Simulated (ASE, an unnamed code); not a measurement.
## CdSe(11-20)/C(110) interface (60 atoms): cost and accuracy of settings

Aim: see how far forces, energy and pressure of CdSe(11-20)/C(110) interface (60 atoms) move when the settings change, and what each change costs. A setting counts as converged where the r.m.s. difference of forces stays under 1 % of the r.m.s. force.

Method: Kohn-Sham DFT, PBE, PAW (set soft_2, large core), plane waves, in the unnamed code.

## (1) The starting structure

The cell holds 60 atoms: 6 Cd, 6 Se and 48 C. Cell: a = 7.010 Å, b = 7.448 Å, c = 12.063 Å, α = 90.0°, β = 90.0°, γ = 90.0°. It derives from CdSe and C. Wurtzite CdSe(11-20), 3 repeat layers, 1 surface cells, strained +0.00 and -0.00 %; diamond-structure C(110), 4 layers, 6 cells, -1.74 and -1.57 %; outer planes 1.94 Å apart and 1.99 Å at the second interface of the periodic stack; not relaxed, displaced by a Gaussian of 0.02 Å. Regions: CdSe, 12 atoms (6 Cd and 6 Se); C, 48 atoms (48 C).

Before any run, some limits are plain. The host structure and its lattice constant were typed by rule, without a check against the phase diagram.

## (2) Plane-wave single point

This run is the reference for what follows, at a cutoff of 420 eV.

Input file input.yaml:

```yaml
crystal:
  lattice:
    - [7.01, 0.0, 0.0]
    - [0.0, 7.4478, 0.0]
    - [0.0, 0.0, 12.06332]
  atoms:
    - { symbol: Cd, position: [0.99914, 0.99722, 0.00113] }
    - { symbol: Se, position: [0.87736, 0.66358, 0.99957] }
    - { symbol: Cd, position: [0.50707, 0.66505, 0.00036] }
    - { symbol: Se, position: [0.37581, 0.00259, 0.99894] }
    - { symbol: Cd, position: [0.998, 0.49806, 0.18029] }
    - { symbol: Se, position: [0.87461, 0.16615, 0.17761] }
    - { symbol: Cd, position: [0.49677, 0.16664, 0.17698] }
    - { symbol: Se, position: [0.37159, 0.50082, 0.17961] }
    - { symbol: Cd, position: [0.99752, 0.99619, 0.35599] }
    - { symbol: Se, position: [0.87244, 0.66504, 0.35634] }
    - { symbol: Cd, position: [0.50364, 0.66754, 0.35515] }
    - { symbol: Se, position: [0.38154, 0.99965, 0.3551] }
    - { symbol: C, position: [0.0568, 0.49735, 0.52] }
    - { symbol: C, position: [0.6742, 0.33044, 0.5196] }
    - { symbol: C, position: [0.80289, 0.33584, 0.62506] }
    - { symbol: C, position: [0.92796, 0.50313, 0.62437] }
    - { symbol: C, position: [0.05328, 0.49946, 0.72838] }
    - { symbol: C, position: [0.67999, 0.33349, 0.72875] }
    - { symbol: C, position: [0.8028, 0.33114, 0.83734] }
    - { symbol: C, position: [0.92557, 0.49804, 0.83346] }
    - { symbol: C, position: [0.05117, 0.83143, 0.51693] }
    - { symbol: C, position: [0.67861, 0.66626, 0.51495] }
    - { symbol: C, position: [0.80534, 0.66371, 0.62287] }
    - { symbol: C, position: [0.92717, 0.83589, 0.62651] }
    - { symbol: C, position: [0.05214, 0.83469, 0.72879] }
    - { symbol: C, position: [0.67693, 0.67169, 0.73001] }
    - { symbol: C, position: [0.80644, 0.66241, 0.83537] }
    - { symbol: C, position: [0.9253, 0.83094, 0.83701] }
    - { symbol: C, position: [0.5519, 0.49378, 0.51655] }
    - { symbol: C, position: [0.17587, 0.33186, 0.51853] }
    - { symbol: C, position: [0.30321, 0.33377, 0.62312] }
    - { symbol: C, position: [0.43081, 0.4957, 0.62444] }
    - { symbol: C, position: [0.55411, 0.50121, 0.72979] }
    - { symbol: C, position: [0.18279, 0.33377, 0.72599] }
    - { symbol: C, position: [0.30119, 0.32979, 0.8355] }
    - { symbol: C, position: [0.42575, 0.50132, 0.83784] }
    - { symbol: C, position: [0.04632, 0.16852, 0.51798] }
    - { symbol: C, position: [0.67872, 0.99789, 0.51367] }
    - { symbol: C, position: [0.80225, 0.00103, 0.62365] }
    - { symbol: C, position: [0.92652, 0.16699, 0.62333] }
    - { symbol: C, position: [0.05386, 0.16556, 0.73038] }
    - { symbol: C, position: [0.67405, 0.00114, 0.72662] }
    - { symbol: C, position: [0.79827, 0.00208, 0.83529] }
    - { symbol: C, position: [0.9329, 0.1646, 0.83356] }
    - { symbol: C, position: [0.55576, 0.83344, 0.51743] }
    - { symbol: C, position: [0.17809, 0.66429, 0.5173] }
    - { symbol: C, position: [0.30724, 0.6683, 0.62255] }
    - { symbol: C, position: [0.42753, 0.83023, 0.62251] }
    - { symbol: C, position: [0.55269, 0.83444, 0.73131] }
    - { symbol: C, position: [0.1752, 0.66783, 0.72962] }
    - { symbol: C, position: [0.30348, 0.6685, 0.83157] }
    - { symbol: C, position: [0.42906, 0.83071, 0.83598] }
    - { symbol: C, position: [0.55213, 0.17086, 0.51908] }
    - { symbol: C, position: [0.17313, 0.00293, 0.51732] }
    - { symbol: C, position: [0.30354, 0.002, 0.62286] }
    - { symbol: C, position: [0.42779, 0.16836, 0.62297] }
    - { symbol: C, position: [0.55299, 0.16557, 0.72894] }
    - { symbol: C, position: [0.17852, 0.00124, 0.72823] }
    - { symbol: C, position: [0.30196, 0.00533, 0.83336] }
    - { symbol: C, position: [0.42645, 0.16842, 0.83505] }
kpoints:
  mp_grid: { grid: [2, 2, 1] }
hamiltonian:
  xc: pbe
  pseudopotentials: { kind: paw, core: large }
scf:
  occupations: { method: fermi_dirac, width: 0.05 }
output:
  forces: true
  stress: true
  populations: true
  dos:
    method: { smearing: { sigma: 0.08 } }
    de: 0.1
    projected:
      site_lists:
        C: [12, 13, 14, 15, 16, 17, 18, 19, 20, 21, 22, 23, 24, 25, 26, 27, 28, 29, 30, 31, 32, 33, 34, 35, 36, 37, 38, 39, 40, 41, 42, 43, 44, 45, 46, 47, 48, 49, 50, 51, 52, 53, 54, 55, 56, 57, 58, 59]
        Cd: [Cd]
        Se: [Se]
        CdSe: [0, 1, 2, 3, 4, 5, 6, 7, 8, 9, 10, 11]
  eigenvalues: true
  write_density: true
  write_potential: true
  volumetric_format: npy
```

Command:

```sh
> dft run input.yaml --threads 4 --pin off --max-ram 8192MiB --backend cpu --events-out ev --progress --plain --runs-dir out
```

Numbers of over 12 decimals in the logs are rounded to 6 here.

What it wrote:

```text
Engine: dft, aarch64-unknown-linux-gnu
Pseudopotentials: kind: paw
Pseudopotential: Cd, paw, valence charge 20, recommended cutoff 420 eV (normal), Cd.paw
Pseudopotential: Se, paw, valence charge 6, recommended cutoff 420 eV (normal), Se.paw#standard-large-core
Pseudopotential: C, paw, valence charge 4, recommended cutoff 420 eV (normal), C.paw
[... 5 lines on functional and potentials left out ...]
Crystal: 60 atoms, lattice volume = 629.815 Å³
Basis set: ecut = 420 eV, 12319 PW (Γ), exchange–correlation on 96×100×162 points (8 copies of the dense FFT grid, shifted against one another)
Bands: 234, of which v1, the nominal top of the filled ones, is band 174 counted from 1 (173 counted from 0)
Symmetry: 1 space group operations
Space group: P1 (ITA 1), of the structure as read, at distance tolerance 8.6e-5 Å
k-points: 4
[... 7 lines on functional and potentials left out ...]
Initial density: superposition of atomic densities (chi_scale 0.1, normalization cell, long waves of neutral atoms (reshape's long-wave potential 3.79 eV rms, cloud 2.64 Å wide))
Initial wavefunctions: pseudopotential atomic-orbital guess
Functional: x = pbe(κ = 0.804, μ = 0.219515), c = pbe(β = 0.066725)
SCF iter   1: F=—  HF=-77011.788554 eV  |F-HF|=—  |Δ(HF+E_count)|=         —  Δρ=1.02e-1  dr2=9.17e1  ethr=3.10e-3  ⟨swp⟩=8.2  Hψ=4549  notcnv=0  defer=158
preconditioner: auto → LDOS  [metal: Δε(μ)=0.043 eV  Ē_g=14.240 eV  σ=0.050 eV  W_gap=0.20  n_scr=160 (ndim 8)  ℏωp=25.6 eV  f_vac=0.035  D(μ)=15.01/eV (n_scr^D=106)  β→1.0]
SCF iter   2: F=—  HF=-76999.172365 eV  |F-HF|=—  |Δ(HF+E_count)|=    1.26e1  Δρ=6.04e-2  dr2=1.97e1  ethr=3.10e-3  ⟨swp⟩=4.0  Hψ=2283  notcnv=0  defer=177
SCF iter   3: F=—  HF=-76994.601903 eV  |F-HF|=—  |Δ(HF+E_count)|=    4.57e0  Δρ=2.16e-2  dr2=3.06e0  ethr=3.10e-3  ⟨swp⟩=3.0  Hψ=2337  notcnv=0  defer=169
SCF iter   4: F=—  HF=-76993.883973 eV  |F-HF|=—  |Δ(HF+E_count)|=   7.18e-1  Δρ=7.06e-3  dr2=5.43e-1  ethr=8.81e-4  ⟨swp⟩=3.0  Hψ=1863  notcnv=0  defer=169
SCF iter   5: F=—  HF=-76993.840955 eV  |F-HF|=—  |Δ(HF+E_count)|=   4.30e-2  Δρ=4.31e-3  dr2=1.83e-1  ethr=1.56e-4  ⟨swp⟩=2.2  Hψ=1257  notcnv=0  defer=169
SCF iter   6: F=—  HF=-76993.817645 eV  |F-HF|=—  |Δ(HF+E_count)|=   2.33e-2  Δρ=1.94e-3  dr2=3.54e-2  ethr=5.27e-5  ⟨swp⟩=2.0  Hψ=1249  notcnv=0  defer=169
SCF iter   7: F=—  HF=-76993.813813 eV  |F-HF|=—  |Δ(HF+E_count)|=   3.83e-3  Δρ=8.67e-4  dr2=7.29e-3  ethr=1.02e-5  ⟨swp⟩=2.2  Hψ=1177  notcnv=0  defer=169
SCF iter   8: F=—  HF=-76993.813311 eV  |F-HF|=—  |Δ(HF+E_count)|=   5.03e-4  Δρ=3.89e-4  dr2=1.55e-3  ethr=2.09e-6  ⟨swp⟩=2.0  Hψ=1263  notcnv=0  defer=169
SCF iter   9: F=—  HF=-76993.813126 eV  |F-HF|=—  |Δ(HF+E_count)|=   1.85e-4  Δρ=1.73e-4  dr2=3.38e-4  ethr=4.45e-7  ⟨swp⟩=2.8  Hψ=1273  notcnv=0  defer=169
SCF iter  10: F=—  HF=-76993.813182 eV  |F-HF|=—  |Δ(HF+E_count)|=   5.68e-5  Δρ=6.01e-5  dr2=4.04e-5  ethr=9.72e-8  ⟨swp⟩=2.0  Hψ=1193  notcnv=0  defer=169
SCF iter  11: F=—  HF=-76993.812942 eV  |F-HF|=—  |Δ(HF+E_count)|=   2.40e-4  Δρ=2.76e-5  dr2=7.54e-6  ethr=1.16e-8  ⟨swp⟩=2.0  Hψ=1368  notcnv=0  defer=169
SCF iter  12: F=—  HF=-76993.812942 eV  |F-HF|=—  |Δ(HF+E_count)|=   2.59e-7  Δρ=1.32e-5  dr2=1.68e-6  ethr=2.17e-9  ⟨swp⟩=2.2  Hψ=1286  notcnv=0  defer=169
SCF iter  13: F=—  HF=-76993.812942 eV  |F-HF|=—  |Δ(HF+E_count)|=   1.08e-7  Δρ=7.04e-6  dr2=4.35e-7  ethr=4.83e-10  ⟨swp⟩=2.2  Hψ=1178  notcnv=0  defer=169
SCF iter  14: F=—  HF=-76993.812942 eV  |F-HF|=—  |Δ(HF+E_count)|=   2.92e-8  Δρ=3.96e-6  dr2=1.36e-7  ethr=1.25e-10  ⟨swp⟩=2.0  Hψ=1176  notcnv=0  defer=169
SCF iter  15: F=-76993.812942 eV  HF=-76993.812942 eV  |F-HF|=2.43e-8  |Δ(HF+E_count)|=   9.72e-9  Δρ=1.89e-6  dr2=3.14e-8  ethr=2.87e-11  ⟨swp⟩=28.5  Hψ=9769  notcnv=0
SCF 1 converged in 15 iterations: F = -76993.812942 eV  dr2 = 3.14e-8
  greatest PAW one-centre occupation: 1.000 electrons in one spin orbital (limit 2), on the Cd atom at site 4 (counted from 0), in its partial waves of l = 0
SCF converged after 15 iterations
Free energy (F): -76993.812942 eV
Harris-Foulkes:  -76993.812942 eV  (|F-HF|=2.43e-8)
Internal energy: -76993.639148 eV  (E = F + TS)
E sigma→0 (E₀):  -76993.726045 eV
Entropy (-TS):   -0.173794 eV (-2.897 meV/atom)
Fermi energy:    9.626305 eV
--- Per-component energies (eV) ---
  E_band       = -2663.236306
  E_kinetic    = 7995.206469
  E_local      = -33751.451380  (includes V_loc(G=0)·N_el)
  E_nonlocal   = 1813.739854
  E_hartree    = 14785.459356
  E_xc         = -4515.926674
  E_vxc        = -4688.963591  (∫ρ·V_xc dr)
  E_paw        = -42483.077066  (= ΣΔE_a)
  E_vpaw       = -3602.691584  (= ΣTr[D̂ρ^β])
  E_aug_tail   = 0.000428  (compensation charges beyond the density's cutoff)
  E_ewald      = -20837.590134
  E_smearing   = -0.173794  (= −TS)
  E_closure    = 0.000000  (closes the sum)
  Σ components = -76993.812942   (vs F -76993.812942, Δ=0.00e0)
--- Forces (eV/Å), atoms counted from 1 ---
  atom   1  Cd     0.07882727     0.97543103     0.42903661
  atom   2  Se    -0.16889014    -0.53071997     2.18825782
  atom   3  Cd    -0.23861869    -0.90630244     0.56924283
  atom   4  Se    -0.44921578     0.29875334     1.95757465
  atom   5  Cd     0.20388319    -0.62452524     0.01591395
  atom   6  Se    -0.15475889    -0.29909882    -0.02910345
  atom   7  Cd     0.26373990     0.70062827     0.11363431
  atom   8  Se     0.00186124     0.25190973    -0.20214547
  atom   9  Cd    -1.79943789     1.00500995    -1.43922938
  atom  10  Se    -0.37110057    -0.73981206     0.36034547
  atom  11  Cd    -2.31715260    -1.01473511    -1.54662880
  atom  12  Se    -0.95496431     0.78546046     0.24905661
  atom  13  C      3.36860255     0.42025971     0.76755666
  atom  14  C     -2.81570070     0.81003433     0.65898849
[...]
atom  59  C      3.58714118    -1.72248845    -1.22503402
  atom  60  C     -2.26165218     0.34179607    -1.84065423
  max |Σ_I F_I| component: 8.15e-5 eV/Å
--- Stress (GPa, compression-positive) ---
        6.549699       0.058924       2.899200
        0.058924       9.059032       0.027739
        2.899200       0.027739      -1.764099
  P = ⅓ Tr σ = 4.6149 GPa (46.149 kbar)
--- Band table (eV) ---
  k-point 0: bands = ["-93.2462", "-93.2199", "-93.0389", "-93.0113", [... 218 levels ...], "17.4913", "17.6508", "17.7180", "17.8013", "17.8893", "17.9382", "18.0243", "18.0597", "18.1353", "18.1572", "18.2216", "18.2915"]
[...]
--- Löwdin populations: 60 sites ---
  site symbol       q [e]
     0     Cd     18.6681
     1     Se      6.2439
     2     Cd     18.6805
[...]
59      C      4.0290
  spilling = 0.007293 (of n_electrons = 348.000000)
```

The job ended after 27 s (4 threads of Arm Neoverse V2, shared host; peak memory 2.7 GiB).

The program notes that potentials were chosen by core size.

Read from the output:

```
free energy                             : -76993.8129 eV
free energy per atom                    : -1283.2302 eV/atom
SCF cycles                              : 15
pressure                                : 4.615 GPa
r.m.s. force component                  : 1.49 eV/Å
longest force                           : 4.33 eV/Å
Fermi energy                            : 9.626 eV
levels partly filled by over 2 per cent : 15
spilling of the projection              : 0.007293
```

The r.m.s. force component of 1.5 eV/Å and the pressure of 4.6 GPa set the scale for the differences below.

## (3) Γ point alone

Γ alone is the cheapest sampling; it is sound only if the cell is large enough.

Edit input.yaml of step 2 so:

```diff
@@ -8,3 +8,3 @@
 kpoints:
-  mp_grid: { grid: [2, 2, 1] }
+  mp_grid: { grid: [1, 1, 1] }
 hamiltonian:
@@ -19,3 +19,3 @@
   dos:
-    method: { smearing: { sigma: 0.08 } }
+    method: { smearing: { sigma: 0.15 } }
     de: 0.1
@@ -28,4 +28 @@
   eigenvalues: true
-  write_density: true
-  write_potential: true
-  volumetric_format: npy
```

What it wrote:

```text
[...]
Crystal: 60 atoms, lattice volume = 629.815 Å³
Basis set: ecut = 420 eV, 12319 PW (Γ), exchange–correlation on 96×100×162 points (8 copies of the dense FFT grid, shifted against one another)
Bands: 234, of which v1, the nominal top of the filled ones, is band 174 counted from 1 (173 counted from 0)
Symmetry: 1 space group operations
[...]
k-points: 1
[...]
SCF iter   1: F=—  HF=-77009.920876 eV  |F-HF|=—  |Δ(HF+E_count)|=         —  Δρ=1.03e-1  dr2=9.62e1  ethr=3.10e-3  ⟨swp⟩=9.0  Hψ=1208  notcnv=0  defer=35
[...]
SCF iter  16: F=-76991.286863 eV  HF=-76991.286863 eV  |F-HF|=7.54e-8  |Δ(HF+E_count)|=   6.03e-8  Δρ=2.86e-6  dr2=9.24e-8  ethr=2.87e-11  ⟨swp⟩=22.0  Hψ=1806  notcnv=0
SCF 1 converged in 16 iterations: F = -76991.286863 eV  dr2 = 9.24e-8
[...]
SCF converged after 16 iterations
Free energy (F): -76991.286863 eV
[...]
Internal energy: -76991.004101 eV  (E = F + TS)
E sigma→0 (E₀):  -76991.145482 eV
Entropy (-TS):   -0.282762 eV (-4.713 meV/atom)
Fermi energy:    9.695987 eV
[...]
--- Forces (eV/Å), atoms counted from 1 ---
  atom   1  Cd     0.18620273     0.97641935     0.46486252
  atom   2  Se    -0.00888118    -0.69808849     2.31818461
  atom   3  Cd    -0.20414163    -0.93515942     0.56531915
  atom   4  Se    -0.29914445     0.52796956     2.06965653
  atom   5  Cd     0.09086853    -0.59377382    -0.10136283
  atom   6  Se     0.02223375    -0.22115860     0.04716240
  atom   7  Cd     0.16552261     0.66707366    -0.03240377
  atom   8  Se     0.17984276     0.24630439    -0.20234801
  atom   9  Cd    -1.94866334     1.03895662    -1.49573043
  atom  10  Se    -0.29977432    -0.86016086     0.73162336
  atom  11  Cd    -2.45653899    -1.09825476    -1.56802988
  atom  12  Se    -0.85008727     0.93774351     0.59757432
  atom  13  C      3.55189951     0.30315389     1.06864832
  atom  14  C     -3.26889160     0.85614932     0.71447405
[...]
atom  59  C      3.49026562    -1.69365936    -1.46544186
  atom  60  C     -2.37937656     0.12717023    -2.05173793
  max |Σ_I F_I| component: 7.18e-5 eV/Å
--- Stress (GPa, compression-positive) ---
        4.551355       0.077228       3.033658
        0.077228      12.079904       0.101955
        3.033659       0.101955      -1.698897
  P = ⅓ Tr σ = 4.9775 GPa (49.775 kbar)
--- Band table (eV) ---
[...]
--- Löwdin populations: 60 sites ---
  site symbol       q [e]
     0     Cd     18.6876
     1     Se      6.2779
     2     Cd     18.6955
[...]
59      C      4.0055
  spilling = 0.006966 (of n_electrons = 348.000000)
```

Run time: 6.7 s. Hardware: 4 threads; peak memory 0.77 GiB.

Forces differ from the reference by 215 meV/Å r.m.s., 14 % of their size, far over a tolerance of 1 %; the energy by +42 meV/atom and the pressure by +0.36 GPa. The setting is coarser than the default on purpose.

## (4) Cutoff 250 eV

The basis is cut, and this run measures the price in accuracy. It goes from 420 to 250 eV.

Edit input.yaml of step 3 so:

```diff
@@ -8,3 +8,3 @@
 kpoints:
-  mp_grid: { grid: [1, 1, 1] }
+  mp_grid: { grid: [2, 2, 1] }
 hamiltonian:
@@ -19,3 +19,3 @@
   dos:
-    method: { smearing: { sigma: 0.15 } }
+    method: { smearing: { sigma: 0.1 } }
     de: 0.1
@@ -28 +28,3 @@
   eigenvalues: true
+basis:
+  ecutwfc: "250 eV"
```

What it wrote:

```text
Warning: basis.ecutwfc = 250 eV is below the records' recommended 420 eV, and the density's cutoff is lower with it unless basis.ecutrho_ratio is high enough to keep the records' density cutoff: compare with a run at a higher cutoff
[...]
Crystal: 60 atoms, lattice volume = 629.815 Å³
Basis set: ecut = 250 eV, 5683 PW (Γ), exchange–correlation on 80×80×128 points (8 copies of the dense FFT grid, shifted against one another)
Bands: 234, of which v1, the nominal top of the filled ones, is band 174 counted from 1 (173 counted from 0)
Symmetry: 1 space group operations
[...]
k-points: 4
[...]
SCF iter   1: F=—  HF=-76977.803906 eV  |F-HF|=—  |Δ(HF+E_count)|=         —  Δρ=9.41e-2  dr2=7.46e1  ethr=3.10e-3  ⟨swp⟩=8.2  Hψ=4519  notcnv=0  defer=157
[...]
SCF iter  14: F=-76963.308488 eV  HF=-76963.308488 eV  |F-HF|=4.92e-8  |Δ(HF+E_count)|=   8.69e-9  Δρ=2.67e-6  dr2=6.54e-8  ethr=2.87e-11  ⟨swp⟩=21.2  Hψ=6345  notcnv=0
SCF 1 converged in 14 iterations: F = -76963.308488 eV  dr2 = 6.54e-8
[...]
SCF converged after 14 iterations
Free energy (F): -76963.308488 eV
[...]
Internal energy: -76963.135438 eV  (E = F + TS)
E sigma→0 (E₀):  -76963.221963 eV
Entropy (-TS):   -0.173051 eV (-2.884 meV/atom)
Fermi energy:    9.685977 eV
[...]
--- Forces (eV/Å), atoms counted from 1 ---
  atom   1  Cd     0.12193971     0.96528636     0.50143133
  atom   2  Se    -0.19721810    -0.53492846     2.23849637
  atom   3  Cd    -0.17303014    -0.90837381     0.64483167
  atom   4  Se    -0.47414696     0.31725784     2.01896274
  atom   5  Cd     0.20289962    -0.63845396     0.02711630
  atom   6  Se    -0.15704589    -0.28268906    -0.02938051
  atom   7  Cd     0.25675072     0.70332817     0.11153907
  atom   8  Se    -0.00931907     0.24253769    -0.19794949
  atom   9  Cd    -1.86451543     0.99335701    -1.45096370
  atom  10  Se    -0.41941587    -0.75826217     0.31509505
  atom  11  Cd    -2.34369707    -1.00285076    -1.55897653
  atom  12  Se    -0.96492989     0.80020064     0.18061605
  atom  13  C      2.97042277     0.47831289     0.45020488
  atom  14  C     -2.26100844     0.84869570     0.36179242
[...]
atom  59  C      3.28947488    -1.91724955    -0.90072032
  atom  60  C     -1.74120706     0.33308967    -1.51078700
  max |Σ_I F_I| component: 7.92e-5 eV/Å
--- Stress (GPa, compression-positive) ---
       10.641327       0.080373       2.970316
        0.080373      16.267237       0.022861
        2.970316       0.022861       1.685853
  P = ⅓ Tr σ = 9.5315 GPa (95.315 kbar)
--- Band table (eV) ---
[...]
--- Löwdin populations: 60 sites ---
  site symbol       q [e]
     0     Cd     18.6669
     1     Se      6.2521
     2     Cd     18.6794
[...]
59      C      4.0284
  spilling = 0.007303 (of n_electrons = 348.000000)
```

Run time: 12 s. Hardware: 4 threads; peak memory 1.5 GiB; 45 s of CPU time.

The program notes that the cutoff lies under the one recommended for these potentials.

Forces differ from the reference by 209 meV/Å r.m.s., 14 % of their size, far over a tolerance of 1 %; the energy by +508 meV/atom and the pressure by +4.9 GPa. The setting is coarser than the default on purpose.

(Continued in part 2 of 3.)

[Logs are printed without paths, hosts, clocks, repeated set-up lines and the standing remarks that a program may print on its own settings, such as how far it seeks lower states.]

[Hosts, paths, dates, database ids (printed as entryN), source tags and the programs' standing remarks are cut or masked in the printed files.]
